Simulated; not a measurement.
**Simulated STM of Pt(110)-(3x1)-Sb surface alloy**

The cell holds 15 atoms: 14 Pt and 1 Sb. Its edges and angles: a = 3.920 Å, b = 8.316 Å, c = 22.892 Å, α = 90.0°, β = 90.0°, γ = 90.0°. Vacuum lies along c.

| Item | Value |
| --- | --- |
| method | plane-wave DFT, PBE, built-in PAW; Tersoff-Hamann images (and 3 further levels or steps) |
| program | unnamed code |
| settings of one run | cutoff 420 eV, 16×8×1 k-mesh, Fermi-Dirac occupations, smearing width 0.05 eV, surface Pt(110)-(3x1)-Sb surface alloy, biases (-0.3, -1, -2, 0.3, 1, 2) V, heights (3, 4.5) Å, PAW set soft 2 |
| cost | 6 runs, 41 min in all on 4 threads of Arm Neoverse V1, shared host (the runs of this entry) |
| notes | The program’s warnings: xc potential rough in thin density. The in-plane cell was held at the value typed in, not relaxed. Spin-orbit coupling is left out, which matters for the bands of elements this heavy. |
| work function | 4.74 eV |
| filled states, sample bias -0.3 V, setpoint the mean density at 3 Å | corrugation 0.69 Å, highest over Pt |
| filled states, sample bias -0.3 V, setpoint the mean density at 4.5 Å | corrugation 0.39 Å, highest over Pt |
| filled states, sample bias -1 V, setpoint the mean density at 3 Å | corrugation 0.54 Å, highest over Sb |
| filled states, sample bias -1 V, setpoint the mean density at 4.5 Å | corrugation 0.26 Å, highest over Sb |
| filled states, sample bias -2 V, setpoint the mean density at 3 Å | corrugation 0.51 Å, highest over Sb |
| filled states, sample bias -2 V, setpoint the mean density at 4.5 Å | corrugation 0.21 Å, highest over Sb |
| empty states, sample bias +0.3 V, setpoint the mean density at 3 Å | corrugation 0.88 Å, highest over Pt |
| empty states, sample bias +0.3 V, setpoint the mean density at 4.5 Å | corrugation 0.80 Å, highest 1.4 Å off the nearest upper atom (Pt) |
| empty states, sample bias +1 V, setpoint the mean density at 3 Å | corrugation 0.59 Å, highest over Sb |
| empty states, sample bias +1 V, setpoint the mean density at 4.5 Å | corrugation 0.27 Å, highest over Sb |
| empty states, sample bias +2 V, setpoint the mean density at 3 Å | corrugation 0.72 Å, highest over Sb |
| empty states, sample bias +2 V, setpoint the mean density at 4.5 Å | corrugation 0.42 Å, highest over Sb |

The bright spots lie over Pt or, by bias and height, over Sb in the filled states and over Pt or, by bias and height, over a site between the upper atoms or, by bias and height, over Sb in the empty states, with corrugations from 0.21 to 0.88 Å. Between 3 and 5 Å the density falls as exp(−2κz) with κ from 1.02 to 1.26 Å⁻¹, so the current drops by a factor of 7.7 to 13 per ångström.

[Hosts, paths, dates, database ids (printed as entryN), source tags and the programs' standing remarks are cut or masked in the printed files.]
